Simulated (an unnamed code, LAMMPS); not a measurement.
# How settings change the result for glassy 57SiO2-27Al2O3-16BaO (mol %) (149 atoms), part 3 of 3

One fixed geometry of glassy 57SiO2-27Al2O3-16BaO (mol %) (149 atoms) is solved on a ladder of settings. A setting counts as converged where the r.m.s. difference of forces stays under 1 % of the r.m.s. force.

unnamed code; Kohn-Sham DFT, PBE, PAW (set soft_2), plane waves.

The cell: 25 Si, 24 Al, 7 Ba and 93 O. The quench rate of 25 K/ps far exceeds what a furnace or splat quench reaches. The starting topology of bonds comes from the classical model. Only the Γ point is sampled in the main run, in a cell whose shortest periodic width is 12 Å. Spin–orbit coupling is left out.

So far. Step 10 (Support functions low): Forces differ from the reference by 0.96 meV/Å r.m.s., 0.079 % of their size, well within a tolerance of 1 %; the energy by -4.7 meV/atom. It took 2.6 min and 13 cycles; the reference's time can't be set against it, since the two runs asked for unlike analyses. The two runs also began from different starting densities, which bears on cycles and time.

## 12. Another try, on a changed input

A doubtful change is made on purpose, to see how the program answers.

This step: Kohn-Sham DFT, PBE, PAW (set soft_2), localised support functions (medium) (unnamed code).

input.yaml

```yaml
crystal:
  lattice:
    - [12.2866, 0.0, 0.0]
    - [0.0, 12.2866, 0.0]
    - [0.0, 0.0, 12.2866]
  atoms:
    [... the 149 atom lines of step 3 ...]
kpoints:
  mp_grid: { grid: [1, 1, 1] }
hamiltonian:
  xc: pbe
scf:
  occupations: { method: fermi_dirac, width: 0.025 }
  eigensolver: { kind: { support_functions: { accuracy: medium, spacing: 0.6 } } }
  max_iter: 100
output:
  forces: true
```

On the command line:

```sh
$ dft run input.yaml --threads 4 --pin off --max-ram 8192MiB --backend cpu --events-out ev --progress --plain --runs-dir out
```

Numbers of over 12 decimals in the logs are rounded to 6 here.

The log of the run:

```text
[...]
Crystal: 149 atoms, lattice volume = 1854.792 Å³
Basis set: ecut = 464 eV, 42115 PW (Γ), exchange–correlation on 180×180×180 points (8 copies of the dense FFT grid, shifted against one another)
Bands: 480, of which v1, the nominal top of the filled ones, is band 400 counted from 1 (399 counted from 0)
Symmetry: 1 space group operations
k-points: 1
[...]
SCF iter   1: F=—  HF=-121849.374844 eV  |F-HF|=—  |Δ(HF+E_count)|=         —  Δρ=1.92e-1  dr2=3.47e2  ethr=1.00e-1
[...]
SCF iter  13: F=-122011.744479 eV  HF=-122011.744479 eV  |F-HF|=2.50e-7  |Δ(HF+E_count)|=   7.92e-7  Δρ=3.99e-6  dr2=7.77e-7  ethr=5.40e-10
SCF 1 converged in 13 iterations: F = -122011.885116 eV  dr2 = 7.77e-7
[...]
SCF converged after 13 iterations
[...]
Free energy (F): -122011.885116 eV
[...]
Internal energy: -122011.885116 eV  (E = F + TS)
E sigma→0 (E₀):  -122011.885116 eV
Fermi energy:    7.532547 eV
[...]
--- Forces (eV/Å), atoms counted from 1 ---
  atom   1  Si    -1.20598896    -0.82323922    -0.53150991
  atom   2  Si    -2.95109611    -0.97029973    -0.13523289
  atom   3  Si     1.18078949    -2.01267375     4.07008033
  atom   4  Si     3.04665908     1.15470107     0.52398945
  atom   5  Si     1.99672595     2.55514224    -1.30724521
  atom   6  Si    -3.12236404    -1.82973371    -0.87174251
  atom   7  Si    -0.54646848    -0.06073026     0.95218821
  atom   8  Si    -3.84301643    -1.09999560     1.67793055
  atom   9  Si     2.54925237    -1.98733901    -2.48363738
  atom  10  Si     1.04776093     2.26912739    -2.71392990
  atom  11  Si    -0.69612303     2.45329735     0.27847944
  atom  12  Si    -3.31598110     0.34226615     2.23352999
  atom  13  Si     3.26642866     0.38309507     1.98019868
  atom  14  Si    -2.01723857    -0.55524386     1.17740805
[...]
atom 148  O      5.38412302   -21.34631088    -3.24273580
  atom 149  O     10.18609386   -13.67926964     9.11935751
  max |Σ_I F_I| component: 8.91e1 eV/Å
--- Band table (eV) ---
[...]
guard bands above this table: 69 of the run's 480 bands (output.publish_guard_bands: true publishes all)
[...]
```

Run time: 63 s. Hardware: 4 threads of INTEL XEON PLATINUM 8581C at 2.30GHz (Emerald Rapids), shared host; peak memory 2.8 GiB.

The program notes that the forces don't sum to zero within tolerance and the grid leaves an egg-box force.

The run converged on the changed input; its numbers don't describe the system as set up.

The fault in the input: a grid far too coarse (support_functions.accuracy = "medium" and support_functions.spacing = 0.6). The fix is to leave the spacing at the level's default.

Against the plane-wave single point:

```
r.m.s. difference of force components : 9593 meV/Å
longest difference of force vectors   : 29490 meV/Å
force difference over r.m.s. force    : 790.4 %
energy difference                     : 9233 meV/atom
gap difference                        : -1.218 eV
```

## 13. Other settings

Changed here: scf.occupations.method = "tetrahedron" and scf.occupations.width removed.

This step: Kohn-Sham DFT, PBE, PAW (set soft_2), plane waves (unnamed code).

input.yaml, the sections that differ from step 12:

```yaml
scf:
  occupations: { method: tetrahedron }
output:
  forces: true
  stress: true
  populations: true
  dos:
    method: { smearing: { sigma: 0.15 } }
    de: 0.1
    projected: { site_lists: { Al: [Al], Ba: [Ba], O: [O], Si: [Si] } }
  eigenvalues: true
# crystal, kpoints, hamiltonian: as in step 12
```

The log of the run:

```text
Warning: scf.occupations.method: one k-point leaves the tetrahedra no width, so the bands are filled by fermi_dirac at 0.0002 eV. In a gap the Fermi level, from which typed energy windows count, stands in the middle, and a product that sums over its own mesh keeps the tetrahedra and counts from the valence top. [...]
[...]
Crystal: 149 atoms, lattice volume = 1854.792 Å³
Basis set: ecut = 420 eV, 36257 PW (Γ), exchange–correlation on 180×180×180 points (8 copies of the dense FFT grid, shifted against one another)
Bands: 549, of which v1, the nominal top of the filled ones, is band 400 counted from 1 (399 counted from 0)
Symmetry: 1 space group operations
[...]
k-points: 1
[...]
SCF iter   1: F=—  HF=-123387.629340 eV  |F-HF|=—  |Δ(HF+E_count)|=         —  Δρ=2.31e-3  dr2=1.26e-1  ethr=1.77e-3  ⟨swp⟩=7.0  Hψ=2685  notcnv=0  defer=87
[...]
SCF iter   8: F=—  HF=-123387.649661 eV  |F-HF|=—  |Δ(HF+E_count)|=   2.19e-6  Δρ=8.93e-6  dr2=1.22e-6  ethr=3.31e-10  ⟨swp⟩=4.0  Hψ=806  notcnv=0  defer=142
SCF iter   9: F=-123387.649661 eV  HF=-123387.649661 eV  |F-HF|=3.65e-8  |Δ(HF+E_count)|=   1.41e-8  Δρ=1.68e-6  dr2=5.37e-8  ethr=1.25e-11  ⟨swp⟩=19.0  Hψ=4621  notcnv=0
SCF 1 converged in 9 iterations: F = -123387.649661 eV  dr2 = 5.37e-8
[...]
SCF converged after 9 iterations
Free energy (F): -123387.649661 eV
[...]
Internal energy: -123387.649661 eV  (E = F + TS)
E sigma→0 (E₀):  -123387.649661 eV
Fermi energy:    7.349056 eV
[...]
Σ components = -123387.649661   (vs F -123387.649661, Δ=0.00e0)
--- Forces (eV/Å), atoms counted from 1 ---
  atom   1  Si    -1.96833557    -1.15765448    -0.80849474
  atom   2  Si    -1.11371817    -1.69960965     0.97729570
  atom   3  Si     1.77923732    -0.91849475     2.62800467
  atom   4  Si     2.17684075     0.77296872     1.72164099
[...]
atom 149  O     -0.69970283    -1.29091974    -0.21653912
  max |Σ_I F_I| component: 6.04e-5 eV/Å
--- Stress (GPa, compression-positive) ---
        6.934594      -0.647439       0.585572
       -0.647438       7.788263       0.638724
        0.585562       0.638724       6.844464
  P = ⅓ Tr σ = 7.1891 GPa (71.891 kbar)
--- Band table (eV) ---
[...]
--- Löwdin populations: 149 sites ---
  site symbol       q [e]
     0     Si      2.2831
     1     Si      2.2886
     2     Si      2.2728
[...]
148      O      6.7830
  spilling = 0.011750 (of n_electrons = 800.000000)
```

Run time: 25 s. Hardware: 4 threads; peak memory 3 GiB.

Notices of the run: tetrahedra set aside.

The program set the tetrahedra aside and kept another filling, so they aren't tested. Forces differ from the reference by 0.004 meV/Å r.m.s., 3.0e-4 % of their size.

## 14. The ladder side by side

Differences are against the plane-wave reference (Kohn-Sham DFT, PBE, PAW (set soft_2), plane waves), whose r.m.s. force component is 1.21 eV/Å. Energies are set beside the reference only for runs with its functional, potentials and electron count. The program adds a Pulay correction for the finite basis to its stress, so pressure follows the cutoff otherwise than in a code without one. Times are for 4 threads of INTEL XEON PLATINUM 8581C at 2.30GHz (Emerald Rapids), shared host. The reference's time includes grids, which some other runs skip.

```csv
run,"Δ force, r.m.s. (meV/Å)",share of r.m.s. force (%),Δ energy (meV/atom),Δ pressure (GPa),Δ gap (eV),cycles,time,host memory (GiB)
reference,-,-,-,-,-,9,29 s,3.0
cutoff 500 eV,0.599,0.0493,-3.15,0.0155,9.0e-4,9,33 s,3.6
functional RPBE,55.1,4.54,-,3.67,0.163,10,28 s,3.0
functional revPBE,41.3,3.41,-,2.78,0.134,10,29 s,3.0
k-mesh 2×2×2,1.66,0.137,-0.4,0.0075,-9.0e-4,9,5.4 min,7.2
accuracy high,0.01,9.0e-4,0,0,0,11,34 s,3.1
support functions medium,0.933,0.0768,-4.69,0.0115,3.0e-4,15,3 min,4.7
support functions low,0.963,0.0793,-4.69,0.0128,-3.0e-4,13,2.6 min,4.6
cutoff 250 eV,143,11.8,1178,2.49,-0.155,11,14 s,1.6
scf.occupations.method = "tetrahedron" and scf.occupations.width removed,0.004,3.0e-4,0,0,0,9,25 s,3.0
```

## 15. What the reference run shows

The comparisons rest on this run, so its electronic structure is set out here.

Length of the force by element:

```csv
element,coordination,atoms,mean length of the force (eV/Å),spread,least,most
Al,all,24,1.75,0.488,0.868,2.72
Ba,all,7,0.879,0.525,0.347,1.98
O,all,93,1.78,0.964,0.137,5.00
Si,all,25,2.63,0.824,0.977,4.29
```

Löwdin charges by element (they lack the spilled electrons, 0.063 e an atom on average):

```csv
element,coordination,atoms,mean charge (e),spread,least,most
Al,all,24,1.33,0.0364,1.25,1.41
Ba,all,7,1.90,0.0252,1.87,1.93
O,all,93,-0.846,0.0596,-1.05,-0.748
Si,all,25,1.72,0.0437,1.59,1.78
```

States in the cell by windows of 1 eV, zero at the Fermi level; the larger projections on atomic orbitals stand beside the total:

```csv
from (eV),to (eV),total,O p,Si p,Al p
-10,-9,24.1,17.4,1.8,0.6
-9,-8,42.4,32.1,4.1,1.5
-8,-7,59.2,46.5,5.3,3.4
-7,-6,63.9,52.7,3.7,3.5
-6,-5,88.9,78.1,2.8,3.2
-5,-4,98.0,90.4,1.7,1.8
-4,-3,91.2,86.0,1.1,1.1
-3,-2,59.2,56.3,0.6,0.8
-2,-1,5.4,5.1,0.1,0.0
-1,1,0.0,0.0,0.0,0.0
1,2,2.0,0.0,0.0,0.0
2,3,9.9,0.6,0.7,1.0
3,4,38.4,2.7,3.1,4.6
4,5,42.1,3.4,4.7,5.8
```

The curve was stored every 0.10 eV, coarse against its broadening of 0.08 eV, so these counts are rough.

Between -26 and -10 eV lie 254 more states.

The levels nearest the highest filled one (over half full), pooled over k-points and spins:

```csv
level less the highest filled one (eV),occupation
-0.279,2
-0.254,2
-0.216,2
-0.103,2
-0.0484,2
0,2
3.67,0
4.46,0
4.51,0
4.73,0
4.80,0
4.86,0
```

Electrostatic potential energy in the ab plane at fractional z = 0.043, with atoms of Si and Al and Ba and O within 0.2 Å of it. With pseudopotentials it is smooth inside the atoms' cores, unlike the true potential.

Ten even steps from '0' (-36 eV) to '9' (12 eV), each cell a mean:
```
98755678999999999999999999998899999
98644568899999999999999999888889999
98765678888899999999999976766789999
99888888876678999999999977666777899
99999988643357899999999998878720169
99999998643347899999999999999830269
99999998765568899999999999999997899
88999999988888999999999889999999888
45789999999899999999987678999998643
01588999985368888998852126899986300
01478888873148888522520003789986200
13688874235689887200341014689987421
67899850002789988745887650027998876
99999861004679988899999972026889988
99999987666337988889999998643477436
88899999998658998523799998610153002
55679999999999998200489998632366434
67657789999999999744566784115889875
66665469888999999986566574127999985
66688888766679999986677578889999866
89999998654227999987655689999998413
99999998877669999999888899999999656
99999999999999999999999999999999999
99888889999999999999999999999999999
```
Columns run along a (12.3 Å; values clipped at the 3rd and 97th percentile), rows up along b (12.3 Å). Atoms in or near the plane, at fractional coordinates: Si at (0.66, 0.55), Al at (0.03, 0.25), Al at (0.61, 0.19), Ba at (0.98, 0.56), O at (0.90, 0.79), O at (0.53, 0.31), O at (0.53, 0.52), O at (0.75, 0.45), O at (0.94, 0.35).

Valence density in the ab plane at fractional z = 0.043, with atoms of Si and Al and Ba and O within 0.2 Å of it. It is the smooth field of the valence electrons, not physical close to the nuclei.

Ten steps, logarithmic in the rise over the least value, from '0' (0.0 e/Å³) to '9' (6.5 e/Å³), each cell a mean:
```
12345432110000000000000111221100000
12455542100000000000001333321100000
12344432111111000011112466532222211
11222211234432100111112456433456542
21222112355553110111112333323589863
22333212456653100011111111112589863
22343211244442100000112332101345542
22332100122221000000134553100012223
54321000124432111111235654200012455
66521001257764222344334443210014665
56531112357875334788642223321124664
65421223356653235899753356653113566
43212343234432223677533468985311344
21113444335654322333211358985323343
32112333346786422344311135654346786
52111111135675324788631113333357998
42122221112332225899742134565446786
21245653111110013677642357886423343
21356764322321111344311357886322233
43245554345664210122111234553223566
53212222357886310122322111211125787
42100112245664210112221100111124676
21001122222322100001111001111112333
01122222211000000000000001121110111
```
Columns run along a (12.3 Å), rows up along b (12.3 Å). Atoms in or near the plane, at fractional coordinates: Si at (0.66, 0.55), Al at (0.03, 0.25), Al at (0.61, 0.19), Ba at (0.98, 0.56), O at (0.90, 0.79), O at (0.53, 0.31), O at (0.53, 0.52), O at (0.75, 0.45), O at (0.94, 0.35).

Mean Löwdin charges: Al +1.33, Ba +1.90, O -0.85, Si +1.72 e (they miss 1.2 % of the electrons, so they add up to more than the cell's charge).

## 16. Structure statistics

Bonds and neighbours are counted at the geometry of the runs.

Density 3.40 g/cm³, 12.45 Å³ an atom.

g(r), total and by pair (bins of 0.2 Å):

```csv
r (Å),total,O-O,O-Si,O-Al,O-Ba,Si-Si,Si-Al
1.50,1.03,0.00,4.92,0.00,0.00,0.00,0.00
1.70,2.85,0.00,7.18,6.71,0.00,0.00,0.00
1.90,0.63,0.00,0.00,3.16,0.00,0.00,0.00
2.10,0.10,0.00,0.07,0.44,0.00,0.00,0.00
2.30,0.04,0.00,0.00,0.18,0.00,0.00,0.00
2.50,0.77,1.86,0.00,0.16,0.17,0.00,0.00
2.70,1.52,3.45,0.09,0.14,1.84,0.00,0.00
2.90,1.38,2.07,0.22,0.55,2.98,1.09,2.03
3.10,1.06,0.93,0.62,0.61,1.30,2.71,4.09
3.30,1.06,0.83,1.07,0.88,1.13,1.34,2.29
3.50,0.97,0.71,1.13,1.29,0.65,0.60,0.71
3.70,0.94,0.60,1.25,1.40,0.67,0.17,0.80
3.90,1.08,0.53,1.67,1.62,1.03,1.10,0.73
4.10,1.07,0.60,1.60,1.47,0.80,0.83,0.80
4.30,1.17,0.73,1.62,1.73,0.79,1.54,1.32
4.50,1.00,0.99,0.88,1.03,0.79,0.93,1.29
4.70,0.89,1.17,0.71,0.69,1.12,0.86,0.55
4.90,0.89,1.32,0.56,0.51,0.94,0.58,0.72
5.10,1.03,1.48,0.44,0.74,1.31,1.56,0.80
5.30,1.02,1.25,0.83,0.67,1.50,1.35,0.84
5.50,0.95,1.12,0.92,0.75,0.75,1.18,0.93
5.70,0.95,0.90,1.07,1.03,0.70,0.80,0.99
5.90,1.00,0.82,1.17,1.06,0.82,0.89,1.66
```

Bonds by pair of elements; cutoffs follow the first minimum of g(r), held within bounds set by covalent radii, and pairs that aren't listed don't count as bonded:

```csv
pair A-B,cutoff (Å),bonds,mean length (Å),spread (Å),shortest (Å),B about A,A about B
O-Si,2.02,100,1.62,0.055,1.51,1.07,4
O-Al,2.33,100,1.79,0.123,1.62,1.07,4.17
O-Ba,3.29,49,2.91,0.167,2.6,0.527,7
```

The cutoff for O-Ba falls short of the minimum of g(r), so counts run low and odd coordinations can be artefacts.

How many atoms have how many bonded neighbours:

```csv
element,mean,2,3,4,5,6,7,8,9
Al,4.17,0,0,20,4,0,0,0,0
Ba,7,0,0,0,1,1,3,1,1
O,2.68,39,45,9,0,0,0,0,0
Si,4,0,0,25,0,0,0,0,0
```

Oxygen atoms by the number of network formers (Si, P, Ge, B, Al, As, Ga) bound to them:

```csv
network formers bound to O,O atoms,per cent
0,0,0
1,7,7.5
2,65,69.9
3,21,22.6
```

Network units: each former by its oxygen neighbours and how many of them bridge to another former:

```csv
former,O neighbours,bridging O,atoms
Si,4,3,7
Si,4,4,18
Al,4,4,20
Al,5,5,4
```

Rings of the network by King's shortest-path rule, up to 12 atoms, one path for each pair of neighbours; H, halogens, alkali and alkaline-earth atoms are left out, and the last column divides by all other atoms, bonded or not:

```csv
ring size (atoms),rings,per network atom
4,2,0.014
6,13,0.092
8,29,0.204
10,36,0.254
12,37,0.261
```

First main peaks of g(r), for some of the pairs, lie near 2.7 Å (O-O), 1.6 Å (O-Si), 1.8 Å (O-Al), 2.9 Å (O-Ba), 3.1 Å (Si-Si) and 3.1 Å (Si-Al). 70 % of the oxygens bridge two formers (Si and Al) and 8 % are non-bridging; 23 % join three. The commonest Si unit has 4 oxygens, 4 of them shared with other formers (18 of 25 atoms). Rings of 12 atoms are the most common (32 % of those counted); sizes run from 4 to 12, where the search stops.

The surroundings of Ba50, one of the 7 Ba atoms, nearest first, numbered as they follow in the input and with coordinates relative to it.

```csv
atom,x,y,z,distance (Å),bonds,Löwdin charge (e),Fx,Fy,Fz (eV/Å)
Ba50,0.00,0.00,0.00,0.00,7,1.88,-0.55,0.40,-1.86
O74,0.52,1.69,-1.93,2.62,2,-0.92,0.52,-1.81,1.10
O87,1.17,1.14,2.16,2.71,4,-0.92,0.52,-0.48,-0.84
O121,-1.99,-0.99,-1.57,2.72,2,-0.89,0.82,-0.58,-0.42
O93,-1.26,-0.34,2.59,2.90,4,-0.92,0.71,3.68,0.79
O89,2.78,-0.75,-0.63,2.94,3,-0.97,-4.38,1.14,2.13
O122,-0.30,-2.52,1.87,3.15,4,-1.05,-0.38,-0.88,-0.55
O145,-2.06,2.43,0.53,3.22,4,-0.95,-0.68,-0.78,0.20
O67,-2.70,-1.81,1.10,3.43,3,-0.84,-1.83,0.10,-1.40
Si13,-1.73,-1.84,2.34,3.44,4,1.59,2.61,0.19,0.31
Al28,0.15,0.54,3.40,3.44,4,1.29,-1.62,-0.02,0.27
Ba53,2.28,-1.91,1.78,3.46,7,1.87,1.09,-0.33,0.01
Si24,-0.56,2.76,-2.18,3.56,4,1.70,0.72,0.02,0.83
```

The column of bonds counts only the pairs O-Si within 2.02 Å, O-Al within 2.33 Å, O-Ba within 3.29 Å; other neighbours, such as metal atoms beside each other in a compound, aren't counted, and periodic images can show an atom twice.

## 17. Results

| Property | Result |
| --- | --- |
| free energy per atom | -828.1050 eV/atom |
| pressure | 7.189 GPa |
| r.m.s. force component | 1.214 eV/Å |
| gap (highest filled to lowest empty level) | 3.668 eV |
| wall time of the 11 DFT runs | 15 min |

Tightening the reference moves its forces by 0.049 % with a cutoff of 500 eV, 0.14 % with the k-mesh 2×2×2 and 9.0e-4 % with the preset high at the same cutoff, within the tolerance. Of the other numerical variants, scf.occupations.method = "tetrahedron" and scf.occupations.width removed (3.0e-4 %), support functions medium (0.077 %) and support functions low (0.079 %) stay within 1 % of the reference; cutoff 250 eV (12 %) lies over 1 %. Among the changes of functional, dispersion, potentials or spin set against this reference, functional RPBE moves the forces most, by 55 meV/Å r.m.s. (4.5 %). At 149 atoms the fastest of the runs at a preset level, support functions low, takes roughly 5.5 times the time of plane waves (whose run also made extra analyses, so the like-for-like ratio is larger), in 13 SCF cycles against 9. Differences between support functions and plane waves include what basis error the plane-wave run still has.

Between filled and empty levels lie 3.67 eV (at Γ alone); a semilocal functional tends to put such gaps too low. In a disordered cell it changes from sample to sample, and tail or defect levels can set it. 70 % of the oxygens bridge two formers (Si and Al) and 8 % are non-bridging; 23 % join three.

Caveats: The force components of 1.2 eV/Å r.m.s. come partly from thermal motion and partly from the difference between the classical potential and DFT. The pressure of 7.2 GPa is that of one thermal frame, in which the classical model's bond lengths enter as well as the volume, without the kinetic term.

[Logs are printed without paths, hosts, clocks, repeated set-up lines and the standing remarks that a program may print on its own settings, such as how far it seeks lower states.]

[Hosts, paths, dates, database ids (printed as entryN), source tags and the programs' standing remarks are cut or masked in the printed files.]
